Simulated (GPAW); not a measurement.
## Work function of 2H-ZrCl2 monolayer at several levels

Aim: the work function of both faces of 2H-ZrCl2 monolayer, and its spread over functionals and bases. Where a layer proves gapped, the work function hangs on where the smearing puts the Fermi level, and the band edges take its place.

Main program and level: GPAW 26.7.0; GPAW, PAW setups; layer in a repeated cell with vacuum, relaxation of atoms and in-plane cell, in the first sound run; inputs show where later runs differ.

### Step 1. Starting point

The cell holds 3 atoms: 2 Cl and 1 Zr. Cell: a = 3.561 Å, b = 3.561 Å, c = 21.509 Å, α = 90.0°, β = 90.0°, γ = 120.0°. Vacuum lies along c.

### Step 2. Relaxation

Forces are removed first; all later runs use this geometry.

Input file run.py:

```python
import json
import numpy as np
from ase import Atoms
from ase.filters import FrechetCellFilter
from ase.optimize import BFGS
from gpaw import GPAW, PW

slab = Atoms(
    ['Cl', 'Zr', 'Cl'],
    positions=[
        [-0.00000, 2.05577, 9.00000],
        [0.00000, 0.00000, 10.75423],
        [-0.00000, 2.05577, 12.50845]],
    cell=[[3.5607, 0.0, 0.0], [-1.78035, 3.08366, 0.0], [0.0, 0.0, 21.5085]],
    pbc=[True, True, True])

slab.calc = GPAW(mode=PW(600), xc='PBE', kpts={'size': (9, 9, 1), 'gamma': True},
                 occupations={'name': 'fermi-dirac', 'width': 0.05}, nbands='160%',
                 convergence={'density': 1e-05}, maxiter=200,
                 symmetry={'tolerance': 1e-3}, txt='slab.txt')
result = {}
# The in-plane cell is free; stress needs a cell that repeats along all three vectors
path = []
opt = BFGS(FrechetCellFilter(slab, mask=[1, 1, 0, 0, 0, 1]), maxstep=0.2)
opt.attach(lambda: path.append((slab.get_potential_energy(), slab.positions.tolist(), slab.get_forces().tolist())))
result['relaxed'] = bool(opt.run(fmax=0.02, steps=45))
result['path'] = path
result['cell'] = slab.cell.tolist()
print('in-plane lattice', slab.cell.cellpar().round(4)[[0, 1, 5]])
energy = slab.get_potential_energy()
fermi = slab.calc.get_fermi_level()
v = slab.calc.get_electrostatic_potential().mean((0, 1)) - fermi
n = slab.calc.get_pseudo_density().mean((0, 1))
L = slab.cell[2, 2]
z = np.arange(len(v)) * L / len(v)
low, high = slab.positions[:, 2].min(), slab.positions[:, 2].max()
below, above = np.interp([low - 6.8, high + 6.8], z, v)
slopes = [np.interp(x, z, np.gradient(v, z)) for x in (low - 6.8, high + 6.8)]
eps = np.array([[slab.calc.get_eigenvalues(k, s) for k in range(len(slab.calc.get_ibz_k_points()))]
                for s in range(slab.calc.get_number_of_spins())]) - fermi
top, bottom = eps[eps < 0].max(), eps[eps > 0].min()
dipole = slab.get_dipole_moment()[2]
print(f'energy {energy:.4f} eV, Fermi level {fermi:.4f} eV, dipole {dipole:.5f} e A')
print(f'potential 6.8 A off the faces, from the Fermi level: lower {below:.4f} eV, upper {above:.4f} eV')
print(f'slope of the potential there: lower {slopes[0]:.5f}, upper {slopes[1]:.5f} eV/A')
print(f'nearest levels on the mesh: {top:.4f} and {bottom:.4f} eV')
print('magnetic moment', round(slab.get_magnetic_moment(), 3))
result.update(energy=energy, fermi=fermi, dipole=dipole, below=below, above=above, slopes=slopes, edges=[top, bottom],
              z=z.tolist(), v=v.tolist(), n=n.tolist(), positions=slab.positions.tolist(),
              forces=slab.get_forces(apply_constraint=False).tolist(), moments=slab.get_magnetic_moments().tolist())
json.dump(result, open('result.json', 'w'))
```

Run with:

```console
$ OMP_NUM_THREADS=1 OPENBLAS_NUM_THREADS=1 python run.py
```

Log:

```text
Step          Energy          fmax
BFGS:    0      -15.899157        1.151937
BFGS:    1      -15.949454        1.013260
BFGS:    2      -16.079338        0.322354
BFGS:    3      -16.086838        0.111644
BFGS:    4      -16.087423        0.107930
BFGS:    5      -16.089541        0.100836
BFGS:    6      -16.090354        0.052547
BFGS:    7      -16.090638        0.011107
in-plane lattice [  3.4055   3.4055 120.    ]
energy -16.0906 eV, Fermi level -0.1940 eV, dipole -0.00050 e A
potential 6.8 A off the faces, from the Fermi level: lower 3.5561 eV, upper 3.5580 eV
slope of the potential there: lower -0.00045, upper -0.00042 eV/A
nearest levels on the mesh: -0.4709 and 0.5395 eV
magnetic moment 0.0
```

The job ended after 4.2 min (1 thread of Arm Neoverse V1, shared host; peak memory 0.32 GiB).

Numbers from this step:

- dipole along the normal: -4.96e-4 e·Å
- levels nearest the Fermi level on the mesh: -0.4709, 0.5395 eV from the Fermi level

The electrostatic potential energy of an electron (without an applied field's), less the Fermi level, planar mean by z:

```csv
z (Å),"electrostatic potential energy of an electron (without an applied field's), less the Fermi level, planar mean (eV)"
0,3.56
1,3.56
2,3.56
3,3.56
4,3.56
5,3.55
6,3.55
7,3.51
8,2.28
9,-17.3
10,-6.69
11,-17.8
12,-7.80
13,-3.50
14,3.32
15,3.55
16,3.56
17,3.56
18,3.56
19,3.56
20,3.56
21,3.56
```

The pseudo valence density, planar mean oscillates, so the rows of the table below give means over windows of 1 Å about each position, cut where the curve ends. Its maxima inside the range that stand out by 2 % of the span (Å: e/Å³): 9.3: 0.507, 10.7: 1.06, 12.2: 0.507. Its minima: 10.0: 0.343, 11.5: 0.343.

Pseudo valence density, planar mean against z; means over each step:

```csv
z (Å),"pseudo valence density, planar mean (e/Å³)"
5,7.6e-6
6,1.6e-4
7,0.00445
8,0.121
9,0.454
10,0.463
11,0.768
12,0.434
13,0.317
14,0.0258
15,8.4e-4
16,3.4e-5
```

The relaxation lowered the energy of the cell by 0.191 eV (energies extrapolated to zero smearing; the optimiser's log prints free energies). The largest force left on a free atom is 0.0090 eV/Å.

### Step 3. Plane waves, PBE

With the geometry fixed, the planar mean of the potential gives the vacuum level on each side.

This step: GPAW, PAW setups; slab in vacuum (GPAW 26.7.0).

The cell differs from the one that the last finished run ended in (c 21.509 → 21.418 Å).

run.py, as its differences from that of step 2:

```diff
@@ -3,4 +3,2 @@
 from ase import Atoms
-from ase.filters import FrechetCellFilter
-from ase.optimize import BFGS
 from gpaw import GPAW, PW
@@ -10,21 +8,14 @@
     positions=[
-        [-0.00000, 2.05577, 9.00000],
-        [0.00000, 0.00000, 10.75423],
-        [-0.00000, 2.05577, 12.50845]],
-    cell=[[3.5607, 0.0, 0.0], [-1.78035, 3.08366, 0.0], [0.0, 0.0, 21.5085]],
-    pbc=[True, True, True])
+        [-0.00000, 1.96618, 9.00000],
+        [0.00000, -0.00000, 10.70887],
+        [-0.00000, 1.96618, 12.41773]],
+    cell=[[3.40552, -0.0, 0.0], [-1.70276, 2.94927, 0.0], [0.0, 0.0, 21.4177]],
+    pbc=[True, True, False])
 
-slab.calc = GPAW(mode=PW(600), xc='PBE', kpts={'size': (9, 9, 1), 'gamma': True},
+slab.calc = GPAW(mode=PW(400), xc='PBE', kpts={'size': (9, 9, 1), 'gamma': True},
                  occupations={'name': 'fermi-dirac', 'width': 0.05}, nbands='160%',
                  convergence={'density': 1e-05}, maxiter=200,
+                 poissonsolver={'dipolelayer': 'xy'},
                  symmetry={'tolerance': 1e-3}, txt='slab.txt')
 result = {}
-# The in-plane cell is free; stress needs a cell that repeats along all three vectors
-path = []
-opt = BFGS(FrechetCellFilter(slab, mask=[1, 1, 0, 0, 0, 1]), maxstep=0.2)
-opt.attach(lambda: path.append((slab.get_potential_energy(), slab.positions.tolist(), slab.get_forces().tolist())))
-result['relaxed'] = bool(opt.run(fmax=0.02, steps=45))
-result['path'] = path
-result['cell'] = slab.cell.tolist()
-print('in-plane lattice', slab.cell.cellpar().round(4)[[0, 1, 5]])
 energy = slab.get_potential_energy()
```

Log:

```text
energy -15.9678 eV, Fermi level -0.1812 eV, dipole 0.00040 e A
potential 6.8 A off the faces, from the Fermi level: lower 3.5621 eV, upper 3.5554 eV
slope of the potential there: lower -0.00003, upper 0.00003 eV/A
nearest levels on the mesh: -0.4705 and 0.5392 eV
magnetic moment 0.0
```

It took 17 s on 1 thread; peak memory 0.18 GiB.

This step gave:

```
dipole along the normal                    : 3.95e-4 e·Å
levels nearest the Fermi level on the mesh : -0.4705, 0.5392 eV from the Fermi level
upper work function                        : 3.555 eV
lower work function                        : 3.562 eV
upper ionisation energy                    : 4.026 eV
```

Electrostatic potential energy of an electron (without an applied field's), less the Fermi level, planar mean against z:

```csv
z (Å),"electrostatic potential energy of an electron (without an applied field's), less the Fermi level, planar mean (eV)"
0,3.56
1,3.56
2,3.56
3,3.56
4,3.56
5,3.56
6,3.56
7,3.51
8,2.05
9,-17.7
10,-7.37
11,-16.8
12,-8.72
13,-2.61
14,3.35
15,3.55
16,3.55
17,3.56
18,3.56
19,3.56
20,3.56
21,3.56
```

Pseudo valence density, planar mean against z:

```csv
z (Å),"pseudo valence density, planar mean (e/Å³)"
0.00,-1.9e-6
0.64,2.0e-6
1.07,2.0e-6
1.71,-1.9e-6
2.36,2.0e-6
2.78,2.0e-6
3.43,-1.7e-6
4.07,2.4e-6
4.50,3.4e-6
5.14,7.3e-6
5.78,6.2e-5
6.21,2.3e-4
6.85,0.00188
7.50,0.0170
7.92,0.0750
8.57,0.413
9.21,0.501
9.64,0.395
10.28,0.581
10.92,0.911
11.57,0.340
11.99,0.486
12.64,0.464
13.28,0.151
13.71,0.0360
14.35,0.00389
14.99,4.6e-4
15.42,1.2e-4
16.06,1.8e-5
16.71,0
17.13,0
17.78,2.1e-6
18.42,-1.8e-6
18.85,-1.9e-6
19.49,2.0e-6
20.13,-1.9e-6
20.56,-1.9e-6
21.20,2.0e-6
```

The layer is gapped, so the Fermi level lies somewhere inside the gap, set by smearing and numerics, and these work functions are no property of the material; the band edges below the vacuum level are. The potential is flat to 2.5e-5 eV/Å where it is read, so the vacuum is wide enough.

### Step 4. Self-consistent run: xc = "RPBE"

The same geometry under RPBE, to see how far the functional moves the levels against the vacuum.

run.py, as its differences from that of step 3:

```diff
@@ -14,3 +14,3 @@
 
-slab.calc = GPAW(mode=PW(400), xc='PBE', kpts={'size': (9, 9, 1), 'gamma': True},
+slab.calc = GPAW(mode=PW(400), xc='RPBE', kpts={'size': (9, 9, 1), 'gamma': True},
                  occupations={'name': 'fermi-dirac', 'width': 0.05}, nbands='160%',
```

Log:

```text
energy -14.9851 eV, Fermi level -0.0925 eV, dipole 0.00040 e A
potential 6.8 A off the faces, from the Fermi level: lower 3.4743 eV, upper 3.4676 eV
slope of the potential there: lower -0.00003, upper 0.00003 eV/A
nearest levels on the mesh: -0.4738 and 0.5429 eV
magnetic moment 0.0
```

Elapsed: 17 s, on 1 thread; peak memory 0.18 GiB.

Numbers from this step:

```yaml
levels_nearest_the_fermi_level_on_the_mesh: -0.4738, 0.5429 eV from the Fermi level
upper_work_function: 3.468 eV
lower_work_function: 3.474 eV
upper_ionisation_energy: 3.941 eV
```

The electrostatic potential energy of an electron (without an applied field's), less the Fermi level, planar mean by z:

z (Å), electrostatic potential energy of an electron (without an applied field's), less the Fermi level, planar mean (eV) and a bar from the least value:
```
        0        3.5 ##############################
        1        3.5 ##############################
        2        3.5 ##############################
        3        3.5 ##############################
        4        3.5 ##############################
        5        3.5 ##############################
        6        3.5 ##############################
        7        3.4 ##############################
        8        2.0 ############################
        9      -17.8 
       10       -7.5 ###############
       11      -16.9 #
       12       -8.8 #############
       13       -2.7 #####################
       14        3.3 ##############################
       15        3.5 ##############################
       16        3.5 ##############################
       17        3.5 ##############################
       18        3.5 ##############################
       19        3.5 ##############################
       20        3.5 ##############################
       21        3.5 ##############################
```

Table of pseudo valence density, planar mean by z:

z (Å), pseudo valence density, planar mean (e/Å³) and a bar from the least value:
```
     0.00       0.00 
     0.64       0.00 
     1.07       0.00 
     1.71       0.00 
     2.36       0.00 
     2.78       0.00 
     3.43       0.00 
     4.07       0.00 
     4.50       0.00 
     5.14       0.00 
     5.78       0.00 
     6.21       0.00 
     6.85       0.00 
     7.50       0.02 #
     7.92       0.07 ##
     8.57       0.41 ##############
     9.21       0.50 ################
     9.64       0.40 #############
    10.28       0.58 ###################
    10.92       0.91 ##############################
    11.57       0.34 ###########
    11.99       0.49 ################
    12.64       0.46 ###############
    13.28       0.15 #####
    13.71       0.04 #
    14.35       0.00 
    14.99       0.00 
    15.42       0.00 
    16.06       0.00 
    16.71       0.00 
    17.13       0.00 
    17.78       0.00 
    18.42       0.00 
    18.85       0.00 
    19.49       0.00 
    20.13       0.00 
    20.56       0.00 
    21.20       0.00
```

Force by atom:

```csv
atom,x (eV/Å),y (eV/Å),z (eV/Å),size
Cl1,0.000,0.000,-0.232,0.232
Zr2,0.000,0.000,0.000,0.000
Cl3,0.000,0.000,0.232,0.232
```

The highest filled level lies 0.474 eV under the Fermi level, so the ionisation energy from the upper face is 3.468 + 0.474 = 3.941 eV, against 4.026 eV in the base run.

### Step 5. OptPBE vdW: xc = "optPBE-vdW"

The same geometry under optPBE-vdW, to see how far the functional moves the levels against the vacuum (the van der Waals functionals take revPBE setups).

run.py, as its differences from that of step 4:

```diff
@@ -14,3 +14,3 @@
 
-slab.calc = GPAW(mode=PW(400), xc='RPBE', kpts={'size': (9, 9, 1), 'gamma': True},
+slab.calc = GPAW(mode=PW(400), xc='optPBE-vdW', kpts={'size': (9, 9, 1), 'gamma': True},
                  occupations={'name': 'fermi-dirac', 'width': 0.05}, nbands='160%',
```

Log:

```text
energy -40.5473 eV, Fermi level -0.3880 eV, dipole 0.00040 e A
potential 6.8 A off the faces, from the Fermi level: lower 3.8202 eV, upper 3.8135 eV
slope of the potential there: lower -0.00003, upper 0.00003 eV/A
nearest levels on the mesh: -0.4714 and 0.5396 eV
magnetic moment 0.0
```

Elapsed: 25 s, on 1 thread; peak memory 0.32 GiB.

Numbers from this step:

```
levels nearest the Fermi level on the mesh : -0.4714, 0.5396 eV from the Fermi level
upper work function                        : 3.814 eV
lower work function                        : 3.820 eV
upper ionisation energy                    : 4.285 eV
```

Table of electrostatic potential energy of an electron (without an applied field's), less the Fermi level, planar mean by z:

z (Å), electrostatic potential energy of an electron (without an applied field's), less the Fermi level, planar mean (eV) and a bar from the least value:
```
        0        3.8 ##############################
        1        3.8 ##############################
        2        3.8 ##############################
        3        3.8 ##############################
        4        3.8 ##############################
        5        3.8 ##############################
        6        3.8 ##############################
        7        3.8 ##############################
        8        2.2 ############################
        9      -17.6 
       10       -7.4 ##############
       11      -16.7 #
       12       -8.7 #############
       13       -2.5 #####################
       14        3.6 ##############################
       15        3.8 ##############################
       16        3.8 ##############################
       17        3.8 ##############################
       18        3.8 ##############################
       19        3.8 ##############################
       20        3.8 ##############################
       21        3.8 ##############################
```

The highest filled level lies 0.471 eV under the Fermi level, so the ionisation energy from the upper face is 3.814 + 0.471 = 4.285 eV, against 4.026 eV in the base run.

### Step 6. Self-consistent run: xc = "revPBE"

The same geometry under revPBE, to see how far the functional moves the levels against the vacuum.

run.py, as its differences from that of step 5:

```diff
@@ -14,3 +14,3 @@
 
-slab.calc = GPAW(mode=PW(400), xc='optPBE-vdW', kpts={'size': (9, 9, 1), 'gamma': True},
+slab.calc = GPAW(mode=PW(400), xc='revPBE', kpts={'size': (9, 9, 1), 'gamma': True},
                  occupations={'name': 'fermi-dirac', 'width': 0.05}, nbands='160%',
```

Log:

```text
energy -15.1020 eV, Fermi level -0.0904 eV, dipole 0.00040 e A
potential 6.8 A off the faces, from the Fermi level: lower 3.4639 eV, upper 3.4572 eV
slope of the potential there: lower -0.00003, upper 0.00003 eV/A
nearest levels on the mesh: -0.4755 and 0.5451 eV
magnetic moment 0.0
```

Elapsed: 17 s, on 1 thread; peak memory 0.18 GiB.

This step gave:

```yaml
levels_nearest_the_fermi_level_on_the_mesh: -0.4755, 0.5451 eV from the Fermi level
upper_work_function: 3.457 eV
lower_work_function: 3.464 eV
upper_ionisation_energy: 3.933 eV
```

Electrostatic potential energy of an electron (without an applied field's), less the Fermi level, planar mean against z:

z (Å), electrostatic potential energy of an electron (without an applied field's), less the Fermi level, planar mean (eV) and a bar from the least value:
```
      0.0        3.5 ##############################
      0.5        3.5 ##############################
      1.0        3.5 ##############################
      1.5        3.5 ##############################
      2.0        3.5 ##############################
      2.5        3.5 ##############################
      3.0        3.5 ##############################
      3.5        3.5 ##############################
      4.0        3.5 ##############################
      4.5        3.5 ##############################
      5.0        3.5 ##############################
      5.5        3.5 ##############################
      6.0        3.5 ##############################
      6.5        3.5 ##############################
      7.0        3.4 ##############################
      7.5        3.2 ##############################
      8.0        2.0 ############################
      8.5       -4.5 ###################
      9.0      -17.8 #
      9.5       -7.2 ################
     10.0       -7.4 ###############
     10.5      -18.7 
     11.0      -16.8 ##
     11.5       -6.4 #################
     12.0       -8.8 #############
     12.5      -16.8 ###
     13.0       -2.7 ######################
     13.5        2.3 ############################
     14.0        3.2 ##############################
     14.5        3.4 ##############################
     15.0        3.4 ##############################
     15.5        3.5 ##############################
     16.0        3.5 ##############################
     16.5        3.5 ##############################
     17.0        3.5 ##############################
     17.5        3.5 ##############################
     18.0        3.5 ##############################
     18.5        3.5 ##############################
     19.0        3.5 ##############################
     19.5        3.5 ##############################
     20.0        3.5 ##############################
     20.5        3.5 ##############################
     21.0        3.5 ##############################
```

The highest filled level lies 0.475 eV under the Fermi level, so the ionisation energy from the upper face is 3.457 + 0.475 = 3.933 eV, against 4.026 eV in the base run.

### Step 7. Self-consistent run: xc = "vdW-DF2"

The same geometry under vdW-DF2, to see how far the functional moves the levels against the vacuum (the van der Waals functionals take revPBE setups).

run.py, as its differences from that of step 6:

```diff
@@ -14,3 +14,3 @@
 
-slab.calc = GPAW(mode=PW(400), xc='revPBE', kpts={'size': (9, 9, 1), 'gamma': True},
+slab.calc = GPAW(mode=PW(400), xc='vdW-DF2', kpts={'size': (9, 9, 1), 'gamma': True},
                  occupations={'name': 'fermi-dirac', 'width': 0.05}, nbands='160%',
```

Log:

```text
energy -153.1419 eV, Fermi level -0.6957 eV, dipole 0.00040 e A
potential 6.8 A off the faces, from the Fermi level: lower 4.1881 eV, upper 4.1815 eV
slope of the potential there: lower -0.00066, upper 0.00066 eV/A
nearest levels on the mesh: -0.2993 and 0.2688 eV
magnetic moment 0.0
```

Elapsed: 27 s, on 1 thread; peak memory 0.32 GiB.

This step gave:

* levels nearest the Fermi level on the mesh: -0.2993, 0.2688 eV from the Fermi level
* upper work function: 4.181 eV
* lower work function: 4.188 eV
* upper ionisation energy: 4.481 eV

The highest filled level lies 0.299 eV under the Fermi level, so the ionisation energy from the upper face is 4.181 + 0.299 = 4.481 eV, against 4.026 eV in the base run.

(Continued in part 2 of 2.)

[Logs are printed without paths, hosts, clocks, repeated set-up lines and the standing remarks that a program may print on its own settings, such as how far it seeks lower states.]

[Hosts, paths, dates, database ids (printed as entryN), source tags and the programs' standing remarks are cut or masked in the printed files.]
